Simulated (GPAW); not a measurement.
# A Mn chain with one O atom in line: converging a transmission, part 2 of 4

How do the numerical settings move the conductance of a Mn chain with one O atom in line?

GPAW 26.7.0; GPAW LCAO, PAW setups; Landauer transmission from Green's functions with principal layers (ASE), zero bias.

So far, conductance (G₀): step 2 (the reference run) 1.22; step 3 (k-points along the lead 2) 0.698; step 4 (k-points along the lead 4) 1.25.

### Step 5. Varying the k-points along the lead: lead_nz = 8

File run.py:

```python
import json
import numpy as np
from ase import Atoms
from ase.transport.calculators import TransportCalculator
from gpaw import GPAW, FermiDirac
from gpaw.lcao.tools import get_lcao_hamiltonian
from scipy.linalg import eigh

# The junction with lead layers at both ends, along the third cell vector
device = Atoms(
    ['Mn', 'Mn', 'Mn', 'Mn', 'Mn', 'Mn', 'O', 'Mn', 'Mn', 'Mn', 'Mn', 'Mn', 'Mn'],
    positions=[
        [4.50000, 4.50000, 1.25000],
        [4.50000, 4.50000, 3.75000],
        [4.50000, 4.50000, 6.25000],
        [4.50000, 4.50000, 8.75000],
        [4.50000, 4.50000, 11.25000],
        [4.50000, 4.50000, 13.75000],
        [4.50000, 4.50000, 15.43990],
        [4.50000, 4.50000, 17.12980],
        [4.50000, 4.50000, 19.62980],
        [4.50000, 4.50000, 22.12980],
        [4.50000, 4.50000, 24.62980],
        [4.50000, 4.50000, 27.12980],
        [4.50000, 4.50000, 29.62980]],
    cell=[[9.0, 0.0, 0.0], [0.0, 9.0, 0.0], [0.0, 0.0, 30.8798]],
    pbc=True,
    magmoms=[4.0, 4.0, 4.0, 4.0, 4.0, 4.0, 0.0, 4.0, 4.0, 4.0, 4.0, 4.0, 4.0])

# One principal layer of the lead: the first 4 atoms of the device
lead = Atoms(
    ['Mn', 'Mn', 'Mn', 'Mn'],
    positions=[
        [4.50000, 4.50000, 1.25000],
        [4.50000, 4.50000, 3.75000],
        [4.50000, 4.50000, 6.25000],
        [4.50000, 4.50000, 8.75000]],
    cell=[[9.0, 0.0, 0.0], [0.0, 9.0, 0.0], [0.0, 0.0, 10.0]],
    pbc=True,
    magmoms=[4.0, 4.0, 4.0, 4.0])

settings = dict(mode='lcao', basis='dzp', xc='LDA', h=0.18,
                occupations=FermiDirac(0.1), maxiter=250,
                mixer=dict(beta=0.05, nmaxold=8, weight=100.0),
                convergence=dict(density=0.0001))
energies = np.arange(-2, 2 + 1e-9, 0.05)
eta = 0.0001
n1, n2 = 1, 1
# k and -k transmit alike, so half of the mesh across the current serves
mesh = [(i, j) for i in range(n1) for j in range(n2) if (i, j) <= (-i % n1, -j % n2)]
weights = np.array([1 if (i, j) == (-i % n1, -j % n2) else 2 for i, j in mesh]) / (n1 * n2)


def ground_state(atoms, size, txt):
    atoms.calc = GPAW(kpts={'size': size, 'gamma': True}, symmetry={'tolerance': 1e-3}, txt=txt, **settings)
    atoms.get_potential_energy()
    return atoms.calc.get_fermi_level()


def blocks(atoms, fermi, points, nz, cells):
    """H - E_F S and S between cell 0 and the cells above it, at each point across the current."""
    kz = np.arange(nz) / nz
    calc = atoms.calc.fixed_density(kpts=[(*k, z) for k in points for z in kz], symmetry='off', txt=None)
    H, S = get_lcao_hamiltonian(calc)
    H = (H - fermi * S).reshape(len(H), len(points), nz, *S.shape[1:])
    S = S.reshape(H.shape[1:])
    phases = [np.exp(-2j * np.pi * kz * R) / nz for R in cells]
    return [(np.einsum('skzij,z->ksij', H, p), np.einsum('kzij,z->kij', S, p)) for p in phases]


def pair(a, b):
    return np.block([[a, b], [b.T.conj(), a]])


def count_channels(h, s, cells, nk=240):
    """Half the number of times that the lead's bands cross each energy, unfolded to its shortest repeat."""
    b = len(h) // cells
    bands = []
    for k in (np.arange(nk + 1) + 0.5) / nk:
        hk, sk = h[:b, :b].copy(), s[:b, :b].copy()
        for R in range(1, cells):
            phase, block = np.exp(2j * np.pi * k * R), slice(R * b, (R + 1) * b)
            hk += h[:b, block] * phase + (h[:b, block] * phase).T.conj()
            sk += s[:b, block] * phase + (s[:b, block] * phase).T.conj()
        bands.append(eigh(hk, sk, eigvals_only=True))
    below = np.array(bands)[:, :, None] < energies
    return (below[1:] != below[:-1]).sum((0, 1)) / 2


fermi_lead = ground_state(lead, (1, 1, 8), 'lead.txt')
fermi_device = ground_state(device, (1, 1, 3), 'device.txt')
T, channels, eigen, tail, misfit, shifts = [], [], [], 0.0, 0.0, []
for first in range(0, len(mesh), 328):
    points = [(i / n1, j / n2) for i, j in mesh[first:first + 328]]
    (H0k, S0k), (H1k, S1k), (H2k, _) = blocks(lead, fermi_lead, points, 5, range(3))
    [(Hk, Sk)] = blocks(device, fermi_device, points, 2, [0])
    tail = max(tail, abs(H2k).max())
    for H0, S0, H1, S1, H, S in zip(H0k, S0k, H1k, S1k, Hk, Sk):
        n = len(S0)
        # Shift the lead onto the potential of the device's first layer
        shift = ((H[:, 0, 0] - H0[:, 0, 0]) / S0[0, 0]).real.mean()
        shifts.append(shift)
        misfit = max(misfit, abs(H[:, :n, :n] - H0 - shift * S0).max())
        Tk, Ck, Ek = [], [], []
        for s in range(len(H)):
            t = s % len(H0)  # a lead without moments serves both spins
            h1, s1 = pair(H0[t] + shift * S0, H1[t] + shift * S1), pair(S0, S1)
            leads = dict(h1=h1, s1=s1, energies=energies, eta=eta, eta1=eta, eta2=eta)
            calc = TransportCalculator(h=H[s], s=S, eigenchannels=0, **leads)
            Tk.append(calc.get_transmission())
            Ck.append(count_channels(h1, s1, 8))
        T.append(Tk)
        channels.append(Ck)
        eigen.append(Ek)
T, channels = np.array(T), np.array(channels)
mean, open_channels = np.einsum('kse,k->se', T, weights), np.einsum('kse,k->se', channels, weights)

print(f'basis functions: device {len(S)}, principal layer {n}')
print(f'Fermi level: lead {fermi_lead:.4f} eV, device {fermi_device:.4f} eV; lead shifted by {np.mean(shifts):.4f} eV')
print(f'largest coupling past the next layer {tail:.2e} eV, largest misfit of the first layer {misfit:.3f} eV')
print('  E-E_F (eV)   ' + 'T up        T down      channels up  channels down')
for e, t, c in zip(energies, mean.T, open_channels.T):
    print(f'{e:10.3f}  ', *[f'{x:11.4e}' for x in t], *[f'{x:9.4f}' for x in c])

kT = 8.617333e-5 * 77
fine = np.linspace(energies[0], energies[-1], 4001)
both = np.exp(np.interp(fine, energies, np.log(np.maximum(mean.sum(0) * 2 / len(mean), 1e-30))))
fermi = lambda mu: 1 / (1 + np.exp(np.clip((fine - mu) / kT, -200, 200)))
slope = fermi(0) * (1 - fermi(0)) / kT
G = np.trapezoid(both * slope, fine) / 2
seebeck = -np.trapezoid(both * slope * fine, fine) / (2 * G * 77) * 1e6
print(f'conductance at 77 K: {G:.5g} G0 a cell; thermopower {seebeck:.4g} uV/K')
bias = [0.1, 0.2, 0.5, 1.0, 1.5, 2.0]
current = [38.74 * np.trapezoid(both * (fermi(V / 2) - fermi(-V / 2)), fine) for V in bias]
for V, I in zip(bias, current):
    print(f'current from the zero-bias T(E) at {V} V: {I:.5g} uA')
zero = abs(energies).argmin()
json.dump(dict(energies=energies.tolist(), T=mean.tolist(), channels=open_channels.tolist(), G=G, seebeck=seebeck,
               bias=bias, current=current, tail=tail, misfit=misfit, shift=np.mean(shifts), n_device=len(S), n_lead=n,
               fermi=[fermi_lead, fermi_device], energy=device.get_potential_energy(),
               moments=device.get_magnetic_moments().tolist(), mesh=mesh, weights=weights.tolist(),
               T_k=T[:, :, zero].tolist(), eigen=np.array(eigen[0]).tolist()), open('result.json', 'w'))
```

The run is started by

```sh
$ OMP_NUM_THREADS=1 OPENBLAS_NUM_THREADS=1 python run.py
```

The log of the run:

```text
basis functions: device 361, principal layer 116
Fermi level: lead -2.4667 eV, device -2.5614 eV; lead shifted by -0.0078 eV
largest coupling past the next layer 1.46e-07 eV, largest misfit of the first layer 0.047 eV
  E-E_F (eV)   T up        T down      [channel counts left out]
    -2.000    2.1325e+00  4.1118e-02
    -1.950    2.0319e+00  4.2971e-02
    -1.900    1.9282e+00  4.4692e-02
[...]
1.950    2.5597e-01  7.9533e-01
     2.000    2.5045e-01  7.9956e-01
conductance at 77 K: 1.2219 G0 a cell; thermopower -1.041 uV/K
current from the zero-bias T(E) at 0.1 V: 9.495 uA
current from the zero-bias T(E) at 0.2 V: 17.676 uA
current from the zero-bias T(E) at 0.5 V: 37.335 uA
current from the zero-bias T(E) at 1.0 V: 69.831 uA
current from the zero-bias T(E) at 1.5 V: 104.81 uA
current from the zero-bias T(E) at 2.0 V: 143.6 uA
```

It took 3.7 min on 1 thread of Arm Neoverse V2, shared host; peak memory 2.1 GiB.

The conductance equals that of the base run to 0.2 %.

### Step 6. K-points along the lead: lead_nz = 30

Changes to run.py since step 5:

```diff
@@ -89,3 +89,3 @@
 
-fermi_lead = ground_state(lead, (1, 1, 8), 'lead.txt')
+fermi_lead = ground_state(lead, (1, 1, 30), 'lead.txt')
 fermi_device = ground_state(device, (1, 1, 3), 'device.txt')
```

The log of the run:

```text
basis functions: device 361, principal layer 116
Fermi level: lead -2.4587 eV, device -2.5614 eV; lead shifted by -0.0138 eV
largest coupling past the next layer 1.47e-07 eV, largest misfit of the first layer 0.061 eV
  E-E_F (eV)   T up        T down      [channel counts left out]
    -2.000    2.1323e+00  4.1035e-02
    -1.950    2.0279e+00  4.3004e-02
    -1.900    1.9189e+00  4.4835e-02
[...]
1.950    2.5690e-01  7.9458e-01
     2.000    2.5012e-01  7.9909e-01
conductance at 77 K: 1.1663 G0 a cell; thermopower -0.0813 uV/K
current from the zero-bias T(E) at 0.1 V: 9.3032 uA
current from the zero-bias T(E) at 0.2 V: 17.736 uA
current from the zero-bias T(E) at 0.5 V: 37.733 uA
current from the zero-bias T(E) at 1.0 V: 70.202 uA
current from the zero-bias T(E) at 1.5 V: 105.17 uA
current from the zero-bias T(E) at 2.0 V: 143.95 uA
```

It took 4.2 min on 1 thread; peak memory 2.1 GiB.

The conductance, 1.17 G₀, lies 4.5 % below that of the base run.

### Step 7. Convergence in the k-points along the lead

The runs and the base run on one axis.

This step: convergence of the conductance (GPAW 26.7.0).

Conductance against k-points along the lead:

```tsv
k-points along the lead	conductance (G₀)
2.0	0.698
4.0	1.25
8.0	1.22
11.0	1.22
30.0	1.17
```

### Step 8. Smearing: width = 0.01

Smearing helps the SCF of a metal converge, but it blurs occupations at band edges near the Fermi level.

This step: GPAW LCAO, PAW setups; Landauer transmission from Green's functions with principal layers (ASE), zero bias (GPAW 26.7.0).

Changes to run.py since step 6:

```diff
@@ -42,3 +42,3 @@
 settings = dict(mode='lcao', basis='dzp', xc='LDA', h=0.18,
-                occupations=FermiDirac(0.1), maxiter=250,
+                occupations=FermiDirac(0.01), maxiter=250,
                 mixer=dict(beta=0.05, nmaxold=8, weight=100.0),
@@ -89,3 +89,3 @@
 
-fermi_lead = ground_state(lead, (1, 1, 30), 'lead.txt')
+fermi_lead = ground_state(lead, (1, 1, 11), 'lead.txt')
 fermi_device = ground_state(device, (1, 1, 3), 'device.txt')
```

The log of the run:

```text
basis functions: device 361, principal layer 116
Fermi level: lead -2.4603 eV, device -2.5441 eV; lead shifted by -0.0133 eV
largest coupling past the next layer 1.49e-07 eV, largest misfit of the first layer 0.058 eV
  E-E_F (eV)   T up        T down      channels up  channels down
    -2.000    2.0957e+00  4.2017e-02    4.0000    1.0000
    -1.950    1.9997e+00  4.3684e-02    4.0000    1.0000
    -1.900    1.8972e+00  4.5282e-02    4.0000    1.0000
    -1.850    1.7897e+00  4.6804e-02    4.0000    1.0000
    -1.800    1.6811e+00  4.8244e-02    4.0000    1.0000
    -1.750    1.5769e+00  4.9597e-02    4.0000    1.0000
    -1.700    1.4826e+00  5.0860e-02    4.0000    1.0000
    -1.650    1.4029e+00  5.2028e-02    4.0000    1.0000
    -1.600    1.3391e+00  5.3101e-02    4.0000    1.0000
    -1.550    1.2882e+00  5.4076e-02    4.0000    1.0000
    -1.500    1.2403e+00  5.4952e-02    4.0000    1.0000
    -1.450    1.1751e+00  5.5727e-02    4.0000    1.0000
    -1.400    1.0547e+00  5.6401e-02    4.0000    1.0000
    -1.350    9.4316e-01  5.6972e-02    3.0000    1.0000
    -1.300    8.7209e-01  5.7441e-02    3.0000    1.0000
    -1.250    8.1684e-01  5.7808e-02    1.0000    1.0000
[...]
1.650    2.8390e-01  9.9466e-01    3.0000    2.0000
     1.700    2.6739e-01  9.6646e-01    3.0000    2.0000
     1.750    2.5052e-01  5.3889e-01    3.0000    1.0000
     1.800    2.4546e-01  6.5988e-01    2.0000    1.0000
     1.850    2.4371e-01  7.1782e-01    2.0000    1.0000
     1.900    2.4180e-01  7.4887e-01    2.0000    1.0000
     1.950    2.3953e-01  7.6368e-01    2.0000    1.0000
     2.000    2.3673e-01  7.6709e-01    2.0000    1.0000
conductance at 77 K: 1.4591 G0 a cell; thermopower 3.409 uV/K
current from the zero-bias T(E) at 0.1 V: 11.374 uA
current from the zero-bias T(E) at 0.2 V: 20.836 uA
current from the zero-bias T(E) at 0.5 V: 40.892 uA
current from the zero-bias T(E) at 1.0 V: 73.527 uA
current from the zero-bias T(E) at 1.5 V: 108.6 uA
current from the zero-bias T(E) at 2.0 V: 147.57 uA
```

Wall time 4 min (1 thread); peak memory 2.1 GiB.

This step gave:

```yaml
conductance: 1.459 G₀
largest_coupling_past_the_next_principal_layer: 1.49e-7 eV
largest_misfit_of_the_first_principal_layer: 0.05849 eV
shift_that_aligns_the_lead: -0.01327 eV
transmission_at_the_fermi_level_spin_up: 0.3449
transmission_at_the_fermi_level_spin_down: 2.555
```

Each spin. Table of transmission, zone mean by energy, zero at the Fermi level:

```tsv
energy (eV)	T, spin up	T, spin down
-2.00	2.10	0.0420
-1.85	1.79	0.0468
-1.70	1.48	0.0509
-1.60	1.34	0.0531
-1.45	1.18	0.0557
-1.30	0.872	0.0574
-1.15	0.983	0.0582
-1.10	0.998	0.0583
-1.05	0.980	0.0583
-0.90	0.838	0.0579
-0.75	0.691	0.0574
-0.60	0.577	0.0581
-0.50	0.517	0.0606
-0.35	0.447	0.0738
-0.20	0.395	0.145
-0.05	0.356	2.93
0.00	0.345	2.55
0.05	0.335	2.40
0.20	0.309	2.45
0.35	0.288	2.53
0.50	0.268	2.64
0.60	0.254	2.69
0.75	0.313	2.73
0.90	0.361	2.82
1.05	0.395	2.85
1.15	0.402	2.73
1.30	0.386	2.59
1.45	0.347	1.02
1.60	0.300	1.00
1.70	0.267	0.966
1.85	0.244	0.718
2.00	0.237	0.767
```

Crossings of the lead's bands, unfolded to its shortest repeat. The open channels, zone mean by energy, zero at the Fermi level:

```tsv
energy (eV)	channels, spin up	channels, spin down
-2.00	4	1
-1.85	4	1
-1.70	4	1
-1.60	4	1
-1.45	4	1
-1.30	3	1
-1.15	1	1
-1.05	1	1
-0.90	1	1
-0.75	1	1
-0.60	1	1
-0.50	1	1
-0.35	1	1
-0.20	1	1
-0.05	1	4
0.00	1	4
0.05	1	4
0.20	1	4
0.35	1	4
0.50	1	4
0.60	1	4
0.75	3	4
0.90	3	4
1.05	3	6
1.15	3	6
1.30	3	6
1.45	3	4
1.60	3	2
1.70	3	2
1.85	2	1
2.00	2	1
```

Not self-consistent under bias; the bias window is split evenly. The current through one cell, from the zero-bias transmission by bias:

```tsv
bias (V)	current through one cell, from the zero-bias transmission (μA)
0.100	11.4
0.200	20.8
0.500	40.9
1.000	73.5
1.500	109
2.000	148
```

Site moment by atom:

```tsv
atom	site moment (μB)
Mn1	3.96
Mn2	3.96
Mn3	3.96
Mn4	3.96
Mn5	4.06
Mn6	4.03
O7	0.08
Mn8	4.03
Mn9	4.06
Mn10	3.96
Mn11	3.96
Mn12	3.96
Mn13	3.96
```

The conductance, 1.46 G₀, lies 20 % above that of the base run.

### Step 9. Varying the smearing: width = 0.03

Changes to run.py since step 8:

```diff
@@ -42,3 +42,3 @@
 settings = dict(mode='lcao', basis='dzp', xc='LDA', h=0.18,
-                occupations=FermiDirac(0.01), maxiter=250,
+                occupations=FermiDirac(0.03), maxiter=250,
                 mixer=dict(beta=0.05, nmaxold=8, weight=100.0),
```

The log of the run:

```text
basis functions: device 361, principal layer 116
Fermi level: lead -2.4585 eV, device -2.5525 eV; lead shifted by -0.0175 eV
largest coupling past the next layer 1.48e-07 eV, largest misfit of the first layer 0.075 eV
  E-E_F (eV)   T up        T down      [channel counts left out]
    -2.000    2.0089e+00  4.2384e-02
    -1.950    1.9026e+00  4.4173e-02
    -1.900    1.7922e+00  4.5820e-02
    -1.850    1.6811e+00  4.7326e-02
    -1.800    1.5750e+00  4.8694e-02
    -1.750    1.4791e+00  4.9931e-02
    -1.700    1.3971e+00  5.1045e-02
    -1.650    1.3296e+00  5.2046e-02
    -1.600    1.2741e+00  5.2942e-02
    -1.550    1.2245e+00  5.3744e-02
    -1.500    1.1699e+00  5.4457e-02
    -1.450    1.0829e+00  5.5090e-02
    -1.400    8.6618e-01  5.5647e-02
    -1.350    8.2911e-01  5.6133e-02
    -1.300    7.3388e-01  5.6550e-02
    -1.250    8.6159e-01  5.6900e-02
[...]
1.650    2.9354e-01  1.0055e+00
     1.700    2.7600e-01  1.0051e+00
     1.750    2.6041e-01  5.9200e-01
     1.800    2.5760e-01  6.8720e-01
     1.850    2.5410e-01  7.3733e-01
     1.900    2.4995e-01  7.6615e-01
     1.950    2.4522e-01  7.8123e-01
     2.000    2.3994e-01  7.8612e-01
conductance at 77 K: 1.3851 G0 a cell; thermopower 3.224 uV/K
current from the zero-bias T(E) at 0.1 V: 10.921 uA
current from the zero-bias T(E) at 0.2 V: 20.023 uA
current from the zero-bias T(E) at 0.5 V: 39.774 uA
current from the zero-bias T(E) at 1.0 V: 71.872 uA
current from the zero-bias T(E) at 1.5 V: 106.68 uA
current from the zero-bias T(E) at 2.0 V: 145.42 uA
```

Wall time 4.4 min (1 thread); peak memory 2.1 GiB.

Numbers from this step:

```yaml
conductance: 1.385 G₀
largest_coupling_past_the_next_principal_layer: 1.48e-7 eV
largest_misfit_of_the_first_principal_layer: 0.07542 eV
shift_that_aligns_the_lead: -0.01749 eV
transmission_at_the_fermi_level_spin_up: 0.3435
transmission_at_the_fermi_level_spin_down: 2.390
```

Each spin. The transmission, zone mean by energy, zero at the Fermi level:

```tsv
energy (eV)	T, spin up	T, spin down
-2.000	2.01	0.0424
-1.800	1.57	0.0487
-1.600	1.27	0.0529
-1.400	0.866	0.0556
-1.200	0.951	0.0572
-1.100	0.995	0.0576
-1.000	0.924	0.0577
-0.800	0.722	0.0577
-0.600	0.567	0.0586
-0.400	0.463	0.0672
-0.200	0.392	0.137
0.000	0.343	2.39
0.200	0.308	2.43
0.400	0.280	2.52
0.600	0.254	2.67
0.800	0.326	2.75
1.000	0.385	2.87
1.050	0.391	2.89
1.100	0.393	2.88
1.200	0.389	2.64
1.400	0.359	1.02
1.600	0.309	1.01
1.800	0.258	0.687
2.000	0.240	0.786
```

Not self-consistent under bias; the bias window is split evenly. Table of current through one cell, from the zero-bias transmission by bias:

```tsv
bias (V)	current through one cell, from the zero-bias transmission (μA)
0.100	10.9
0.200	20.0
0.500	39.8
1.000	71.9
1.500	107
2.000	145
```

The conductance, 1.39 G₀, lies 13 % above that of the base run.

### Step 10. Varying the smearing: width = 0.2

Changes to run.py since step 9:

```diff
@@ -42,3 +42,3 @@
 settings = dict(mode='lcao', basis='dzp', xc='LDA', h=0.18,
-                occupations=FermiDirac(0.03), maxiter=250,
+                occupations=FermiDirac(0.2), maxiter=250,
                 mixer=dict(beta=0.05, nmaxold=8, weight=100.0),
```

The log of the run:

```text
basis functions: device 361, principal layer 116
Fermi level: lead -2.5172 eV, device -2.6144 eV; lead shifted by -0.0062 eV
largest coupling past the next layer 1.47e-07 eV, largest misfit of the first layer 0.038 eV
  E-E_F (eV)   T up        T down      channels up  channels down
    -2.000    2.4344e+00  3.8266e-02    4.0000    1.0000
    -1.950    2.3409e+00  4.0300e-02    4.0000    1.0000
    -1.900    2.2392e+00  4.2240e-02    4.0000    1.0000
[...]
1.950    2.7048e-01  7.9195e-01    2.0000    1.0000
     2.000    2.6472e-01  7.9836e-01    2.0000    1.0000
conductance at 77 K: 1.0334 G0 a cell; thermopower -2.776 uV/K
current from the zero-bias T(E) at 0.1 V: 8.0373 uA
current from the zero-bias T(E) at 0.2 V: 15.841 uA
current from the zero-bias T(E) at 0.5 V: 35.23 uA
current from the zero-bias T(E) at 1.0 V: 68.511 uA
current from the zero-bias T(E) at 1.5 V: 104.06 uA
current from the zero-bias T(E) at 2.0 V: 143.1 uA
```

It took 3.6 min on 1 thread; peak memory 2.1 GiB.

Each spin. Table of transmission, zone mean by energy, zero at the Fermi level:

```tsv
energy (eV)	T, spin up	T, spin down
-2.00	2.43	0.0383
-1.90	2.24	0.0422
-1.80	2.01	0.0458
-1.70	1.78	0.0489
-1.55	1.39	0.0526
-1.45	1.05	0.0545
-1.35	0.583	0.0560
-1.25	0.655	0.0571
-1.15	0.911	0.0578
-1.05	0.999	0.0582
-0.90	0.891	0.0583
-0.80	0.785	0.0581
-0.70	0.692	0.0580
-0.60	0.616	0.0582
-0.50	0.555	0.0594
-0.40	0.505	0.0628
-0.25	0.446	0.0802
-0.15	0.415	0.128
-0.05	0.389	1.55
0.00	0.377	1.69
0.05	0.366	1.88
0.15	0.345	2.30
0.25	0.327	2.47
0.40	0.301	2.59
0.50	0.285	2.65
0.60	0.269	2.69
0.70	0.279	2.72
0.80	0.312	2.75
0.90	0.342	2.79
1.05	0.369	2.89
1.15	0.376	2.83
1.20	0.376	2.78
1.25	0.375	2.69
1.35	0.370	2.56
1.45	0.359	1.03
1.55	0.343	1.03
1.70	0.303	1.02
1.80	0.281	0.710
1.90	0.275	0.777
2.00	0.265	0.798
```

The conductance, 1.03 G₀, lies 15 % below that of the base run.

[end of part 2 of 4]

[Logs are printed without paths, hosts, clocks, repeated set-up lines and the standing remarks that a program may print on its own settings, such as how far it seeks lower states.]

[Hosts, paths, dates, database ids (printed as entryN), source tags and the programs' standing remarks are cut or masked in the printed files.]
